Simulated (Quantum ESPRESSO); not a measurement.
# 2H-WSSe, 1 layer: a series in biaxial strain, part 5 of 8

Wanted: a table for 2H-WSSe, 1 layer against biaxial strain, and what can be fitted to it.

Quantum ESPRESSO 7.5; plane-wave DFT, PBE, GBRV ultrasoft pseudopotentials.

So far. Step 3 (Relaxation with pw.x, -4 %): The relaxation lowers the energy by 16 meV an atom. Step 6 (Bands along a path, -4 %): Along this path the valence top lies at K and the conduction bottom between K and Γ.

## 7. SCF with pw.x, -4 %

Level of this step: plane-wave DFT, PBE, PseudoDojo fully relativistic norm-conserving pseudopotentials (Quantum ESPRESSO 7.5).

m0.soc.in reads:

```
&control
  prefix = 'm0.soc'
  outdir = './out'
  pseudo_dir = './pseudo'
  calculation = 'scf'
  tprnfor = .true.
/
&system
  ibrav = 0
  nat = 3
  ntyp = 3
  ecutwfc = 78
  ecutrho = 312
  occupations = 'smearing'
  smearing = 'fd'
  degauss = 0.002
  noncolin = .true.
  lspinorb = .true.
  nbnd = 42
/
&electrons
  conv_thr = 1e-07
  mixing_beta = 0.4
  electron_maxstep = 120
  mixing_mode = 'plain'
/
ATOMIC_SPECIES
  Se  78.9710  Se.dojo-fr-pbe-0.4-standard.upf
  W   183.8400  W.dojo-fr-pbe-0.4-standard.upf
  S   32.0600  S.dojo-fr-pbe-0.4-standard.upf
CELL_PARAMETERS angstrom
  3.12089196000000 0.00000000000000 0.00000000000000
  -1.56044598048000 2.70277171968000 0.00000000000000
  0.00000000000000 0.00000000000000 18.60481280800000
ATOMIC_POSITIONS crystal
  Se  0.333333333300 0.666666666700 0.410239127200
  W   0.000000000000 0.000000000000 0.505135053900
  S   0.333333333300 0.666666666700 0.590447620500
K_POINTS automatic
  6 6 1 0 0 0
```

Run with:

```bash
$ OMP_NUM_THREADS=1 mpirun -n 4 pw.x -nk 2 -in m0.soc.in > m0.soc.out
```

The program printed:

```text
[banner, memory and clock lines left out]
Program PWSCF v.7.5 starts
[citation notice left out]

[...]
Message from routine setup:
[...]
bravais-lattice index     =            0
     lattice parameter (alat)  =       5.8976  a.u.
     unit-cell volume          =    1059.0343 (a.u.)^3
     number of atoms/cell      =            3
     number of atomic types    =            3
     number of electrons       =        36.00
     number of Kohn-Sham states=           42
     kinetic-energy cutoff     =      78.0000  Ry
     charge density cutoff     =     312.0000  Ry
     scf convergence threshold =      1.0E-07
     mixing beta               =       0.4000
     number of iterations used =            8  plain     mixing
     Exchange-correlation= PBE
                           (   1   4   3   4   0   0   0)
     Non magnetic calculation with spin-orbit

[...]
PseudoPot. # 1 for Se read from file:
     ./pseudo/Se.dojo-fr-pbe-0.4-standard.upf
     Pseudo is Norm-conserving + core correction, Zval = 16.0
     Generated using ONCVPSP code by D. R. Hamann
     Using radial grid of 1214 points, 10 beta functions with:
                l(1) =   0
                l(2) =   0
                l(3) =   1
                l(4) =   1
                l(5) =   1
                l(6) =   1
                l(7) =   2
                l(8) =   2
                l(9) =   2
               l(10) =   2

     PseudoPot. # 2 for W  read from file:
     ./pseudo/W.dojo-fr-pbe-0.4-standard.upf
     Pseudo is Norm-conserving + core correction, Zval = 14.0
     Generated using ONCVPSP code by D. R. Hamann
     Using radial grid of 1396 points, 14 beta functions with:
                l(1) =   0
                l(2) =   0
                l(3) =   1
                l(4) =   1
                l(5) =   1
                l(6) =   1
                l(7) =   2
                l(8) =   2
                l(9) =   2
               l(10) =   2
               l(11) =   3
               l(12) =   3
               l(13) =   3
               l(14) =   3

     PseudoPot. # 3 for S  read from file:
     ./pseudo/S.dojo-fr-pbe-0.4-standard.upf
     Pseudo is Norm-conserving + core correction, Zval =  6.0
     Generated using ONCVPSP code by D. R. Hamann
     Using radial grid of 1146 points, 10 beta functions with:
                l(1) =   0
                l(2) =   0
                l(3) =   1
                l(4) =   1
                l(5) =   1
                l(6) =   1
                l(7) =   2
                l(8) =   2
                l(9) =   2
               l(10) =   2

     atomic species   valence    mass     pseudopotential
     Se               16.00    78.97100     Se( 1.00)
     W                14.00   183.84000     W ( 1.00)
     S                 6.00    32.06000     S ( 1.00)

      6 Sym. Ops. (no inversion) found

[...]
number of k points=     7  Fermi-Dirac smearing, width (Ry)=  0.0020
[...]
Dense  grid:    98573 G-vectors     FFT dimensions: (  36,  36, 200)

     Initial potential from superposition of free atoms

     starting charge      35.9994, renormalised to      36.0000

     negative rho (up, down):  2.464E-05 0.000E+00
     Starting wfcs are   46 randomized atomic wfcs

     per-process dynamical memory:   107.7 Mb

     Self-consistent Calculation

     iteration #  1     ecut=    78.00 Ry     beta= 0.40
     Davidson diagonalization with overlap
     ethr =  1.00E-02,  avg # of iterations =  2.3

     Threshold (ethr) on eigenvalues was too large:
     Diagonalizing with lowered threshold

     Davidson diagonalization with overlap
     ethr =  2.19E-04,  avg # of iterations =  5.3

     negative rho (up, down):  1.343E-05 0.000E+00

     total energy              =    -416.60517212 Ry
     estimated scf accuracy    <       0.12373251 Ry

     iteration #  2     ecut=    78.00 Ry     beta= 0.40
[...]
negative rho (up, down):  1.069E-05 0.000E+00

[...]
total energy              =    -416.60184244 Ry
     estimated scf accuracy    <       0.22863875 Ry

     iteration #  3     ecut=    78.00 Ry     beta= 0.40
[...]
negative rho (up, down):  4.735E-06 0.000E+00

[...]
total energy              =    -416.63277386 Ry
     estimated scf accuracy    <       0.01912815 Ry

     iteration #  4     ecut=    78.00 Ry     beta= 0.40
[...]
negative rho (up, down):  2.643E-06 0.000E+00

[...]
total energy              =    -416.63451057 Ry
     estimated scf accuracy    <       0.00476858 Ry

     iteration #  5     ecut=    78.00 Ry     beta= 0.40
[...]
negative rho (up, down):  2.367E-07 0.000E+00

[...]
total energy              =    -416.63523516 Ry
     estimated scf accuracy    <       0.00066792 Ry

     iteration #  6     ecut=    78.00 Ry     beta= 0.40
[...]
negative rho (up, down):  2.413E-08 0.000E+00

[...]
total energy              =    -416.63529573 Ry
     estimated scf accuracy    <       0.00018215 Ry

     iteration #  7     ecut=    78.00 Ry     beta= 0.40
[...]
total energy              =    -416.63532630 Ry
     estimated scf accuracy    <       0.00000539 Ry

     iteration #  8     ecut=    78.00 Ry     beta= 0.40
[...]
total energy              =    -416.63532869 Ry
     estimated scf accuracy    <       0.00000373 Ry

     iteration #  9     ecut=    78.00 Ry     beta= 0.40
[...]
total energy              =    -416.63532925 Ry
     estimated scf accuracy    <       0.00000028 Ry

     iteration # 10     ecut=    78.00 Ry     beta= 0.40
[...]
End of self-consistent calculation

          k = 0.0000 0.0000 0.0000 ( 12333 PWs)   bands (ev):

   -72.6168 -72.6168 -47.0960 -47.0960 -47.0692 -47.0692 -46.2089 -46.2089
   -46.1847 -46.1847 -46.1735 -46.1735 -43.9951 -43.9951 -34.3245 -34.3245
   -34.0829 -34.0829 -14.0975 -14.0975 -12.6316 -12.6316  -5.5717  -5.5717
    -1.7111  -1.7111  -1.4756  -1.4756  -1.2013  -1.2013  -0.0172  -0.0172
     0.3162   0.3162   0.5725   0.5725   4.1898   4.1899   4.2267   4.2268
     4.4372   4.4372

          k = 0.0000 0.1925 0.0000 ( 12365 PWs)   bands (ev):

   -72.6113 -72.6113 -47.0954 -47.0954 -47.0692 -47.0690 -46.2082 -46.2076
   -46.1853 -46.1853 -46.1737 -46.1728 -44.0144 -44.0132 -34.3401 -34.3380
   -34.1596 -34.1592 -13.6304 -13.6023 -12.4167 -12.3617  -5.0022  -4.9740
    -2.6017  -2.5864  -2.1105  -2.0125  -1.1210  -1.0732  -0.5948  -0.3654
    -0.2449  -0.1526   0.3763   0.4435   3.1228   3.1902   3.8800   3.9594
     4.0980   4.1227

[...]
the Fermi energy is     1.9368 ev

!    total energy              =    -416.63532929 Ry
     estimated scf accuracy    <       0.00000002 Ry
     smearing contrib. (-TS)   =      -0.00000000 Ry
     internal energy E=F+TS    =    -416.63532929 Ry

     The total energy is F=E-TS. E is the sum of the following terms:
     one-electron contribution =   -1940.00713638 Ry
     hartree contribution      =     967.96123241 Ry
     xc contribution           =     -88.16500138 Ry
     ewald contribution        =     643.57557607 Ry

     convergence has been achieved in  10 iterations

     Forces acting on atoms (cartesian axes, Ry/au):

     atom    1 type  1   force =     0.00000000   -0.00000000   -0.00156531
     atom    2 type  2   force =     0.00000000    0.00000000    0.00168684
     atom    3 type  3   force =     0.00000000    0.00000000   -0.00012153

     Total force =     0.002304     Total SCF correction =     0.000991
     SCF correction compared to forces is large: reduce conv_thr to get better values

[...]
```

It took 57 s on 4 MPI ranks of Arm Neoverse V1, shared host; peak memory 0.81 GiB.

This step gave:

* free energy: -5668.6124 eV
* Fermi energy: 1.937 eV
* valence top, on the run's zero: 1.238 eV
* conduction bottom, on the run's zero: 2.557 eV
* gap by band count: 1.318 eV

## 8. Band structure, -4 %

m0.soc.bands.in reads:

```
&control
  prefix = 'm0.soc.bands'
  outdir = './out'
  pseudo_dir = './pseudo'
  calculation = 'bands'
/
&system
  ibrav = 0
  nat = 3
  ntyp = 3
  ecutwfc = 78
  ecutrho = 312
  occupations = 'smearing'
  smearing = 'fd'
  degauss = 0.002
  noncolin = .true.
  lspinorb = .true.
  nbnd = 42
/
&electrons
  conv_thr = 1e-07
  mixing_beta = 0.4
  electron_maxstep = 120
  mixing_mode = 'plain'
/
ATOMIC_SPECIES
  Se  78.9710  Se.dojo-fr-pbe-0.4-standard.upf
  W   183.8400  W.dojo-fr-pbe-0.4-standard.upf
  S   32.0600  S.dojo-fr-pbe-0.4-standard.upf
CELL_PARAMETERS angstrom
  3.12089196000000 0.00000000000000 0.00000000000000
  -1.56044598048000 2.70277171968000 0.00000000000000
  0.00000000000000 0.00000000000000 18.60481280800000
ATOMIC_POSITIONS crystal
  Se  0.333333333300 0.666666666700 0.410239127200
  W   0.000000000000 0.000000000000 0.505135053900
  S   0.333333333300 0.666666666700 0.590447620500
K_POINTS crystal_b
4
  0.0000000000 0.0000000000 0.0000000000 10
  0.5000000000 0.0000000000 0.0000000000 10
  0.3333333333 0.3333333333 0.0000000000 10
  0.0000000000 0.0000000000 0.0000000000 1
```

Run with:

```bash
$ cp -r out/m0.soc.save out/m0.soc.bands.save
$ cp out/m0.soc.xml out/m0.soc.bands.xml
$ OMP_NUM_THREADS=1 mpirun -n 4 pw.x -nk 4 -in m0.soc.bands.in > m0.soc.bands.out
```

The program printed:

```text
[banner, memory and clock lines left out]
Program PWSCF v.7.5 starts
[citation notice left out]

[...]
Message from routine setup:
[...]
bravais-lattice index     =            0
     lattice parameter (alat)  =       5.8976  a.u.
     unit-cell volume          =    1059.0343 (a.u.)^3
     number of atoms/cell      =            3
     number of atomic types    =            3
     number of electrons       =        36.00
     number of Kohn-Sham states=           42
     kinetic-energy cutoff     =      78.0000  Ry
     charge density cutoff     =     312.0000  Ry
     Exchange-correlation= PBE
                           (   1   4   3   4   0   0   0)
     Non magnetic calculation with spin-orbit

[...]
PseudoPot. # 1 for Se read from file:
     ./pseudo/Se.dojo-fr-pbe-0.4-standard.upf
     Pseudo is Norm-conserving + core correction, Zval = 16.0
     Generated using ONCVPSP code by D. R. Hamann
     Using radial grid of 1214 points, 10 beta functions with:
                l(1) =   0
                l(2) =   0
                l(3) =   1
                l(4) =   1
                l(5) =   1
                l(6) =   1
                l(7) =   2
                l(8) =   2
                l(9) =   2
               l(10) =   2

     PseudoPot. # 2 for W  read from file:
     ./pseudo/W.dojo-fr-pbe-0.4-standard.upf
     Pseudo is Norm-conserving + core correction, Zval = 14.0
     Generated using ONCVPSP code by D. R. Hamann
     Using radial grid of 1396 points, 14 beta functions with:
                l(1) =   0
                l(2) =   0
                l(3) =   1
                l(4) =   1
                l(5) =   1
                l(6) =   1
                l(7) =   2
                l(8) =   2
                l(9) =   2
               l(10) =   2
               l(11) =   3
               l(12) =   3
               l(13) =   3
               l(14) =   3

     PseudoPot. # 3 for S  read from file:
     ./pseudo/S.dojo-fr-pbe-0.4-standard.upf
     Pseudo is Norm-conserving + core correction, Zval =  6.0
     Generated using ONCVPSP code by D. R. Hamann
     Using radial grid of 1146 points, 10 beta functions with:
                l(1) =   0
                l(2) =   0
                l(3) =   1
                l(4) =   1
                l(5) =   1
                l(6) =   1
                l(7) =   2
                l(8) =   2
                l(9) =   2
               l(10) =   2

     atomic species   valence    mass     pseudopotential
     Se               16.00    78.97100     Se( 1.00)
     W                14.00   183.84000     W ( 1.00)
     S                 6.00    32.06000     S ( 1.00)

      6 Sym. Ops. (no inversion) found

[...]
number of k points=    31  Fermi-Dirac smearing, width (Ry)=  0.0020
[...]
Dense  grid:    98573 G-vectors     FFT dimensions: (  36,  36, 200)

     The potential is recalculated from file :
     ./out/m0.soc.bands.save/charge-density

     Starting wfcs are   46 randomized atomic wfcs

     Band Structure Calculation
     Davidson diagonalization with overlap

     ethr =  2.78E-10,  avg # of iterations = 52.8

     End of band structure calculation

          k = 0.0000 0.0000 0.0000 ( 12333 PWs)   bands (ev):

   -72.6191 -72.6191 -47.0942 -47.0942 -47.0674 -47.0674 -46.2071 -46.2071
   -46.1829 -46.1829 -46.1716 -46.1716 -43.9972 -43.9972 -34.3265 -34.3265
   -34.0850 -34.0850 -14.0975 -14.0975 -12.6327 -12.6327  -5.5725  -5.5725
    -1.7111  -1.7111  -1.4773  -1.4773  -1.2030  -1.2030  -0.0182  -0.0182
     0.3152   0.3152   0.5712   0.5712   4.1883   4.1883   4.2251   4.2251
     4.4372   4.4372

          k = 0.0500 0.0289 0.0000 ( 12325 PWs)   bands (ev):

   -72.6185 -72.6185 -47.0941 -47.0941 -47.0674 -47.0673 -46.2071 -46.2069
   -46.1829 -46.1829 -46.1718 -46.1715 -43.9993 -43.9988 -34.3278 -34.3272
   -34.0930 -34.0930 -14.0568 -14.0482 -12.6190 -12.6008  -5.5204  -5.5109
    -1.8043  -1.7968  -1.5154  -1.4918  -1.2366  -1.1907  -0.1399   0.0008
     0.2518   0.2529   0.5275   0.6028   4.0731   4.1386   4.2022   4.2429
     4.2981   4.3255

[...]
```

Elapsed: 2.8 min, on 4 MPI ranks; peak memory 0.83 GiB; 11 min of CPU time.

Numbers from this step:

```
valence top, on the run's zero       : 1.237 eV
conduction bottom, on the run's zero : 2.556 eV
gap by band count                    : 1.319 eV
```

Band numbers count within the set of bands kept for display. The electronic bands at the labelled points (eV, zero at the highest filled level of the SCF mesh; v1 is the highest filled band, c1 the lowest empty one):

| point | v4 | v3 | v2 | v1 | c1 | c2 | c3 | c4 |
| --- | --- | --- | --- | --- | --- | --- | --- | --- |
| Γ | -0.92 | -0.92 | -0.67 | -0.67 | 2.95 | 2.95 | 2.99 | 2.99 |
| halfway | -1.44 | -1.39 | -1.18 | -1.13 | 1.59 | 1.73 | 2.51 | 2.53 |
| M | -1.29 | -1.29 | -0.77 | -0.77 | 2.77 | 2.77 | 3.10 | 3.10 |
| halfway | -2.63 | -2.60 | -0.70 | -0.37 | 2.43 | 2.60 | 3.09 | 3.29 |
| K | -2.86 | -2.79 | -0.38 | 0.00 | 1.99 | 2.10 | 2.64 | 2.69 |
| halfway | -1.77 | -1.60 | -0.97 | -0.75 | 1.32 | 1.48 | 2.57 | 2.70 |
| Γ | -0.92 | -0.92 | -0.67 | -0.67 | 2.95 | 2.95 | 2.99 | 2.99 |

Along this path the valence top lies at K and the conduction bottom between K and Γ.

(Continued in part 6 of 8.)

[Logs are printed without paths, hosts, clocks, repeated set-up lines and the standing remarks that a program may print on its own settings, such as how far it seeks lower states.]

[Hosts, paths, dates, database ids (printed as entryN), source tags and the programs' standing remarks are cut or masked in the printed files.]

[Maps of the electrostatic potential energy from the unnamed code leave out the sawtooth potential of an applied field or a dipole correction, so their vacuum need not be flat; planar profiles and work functions include it.]
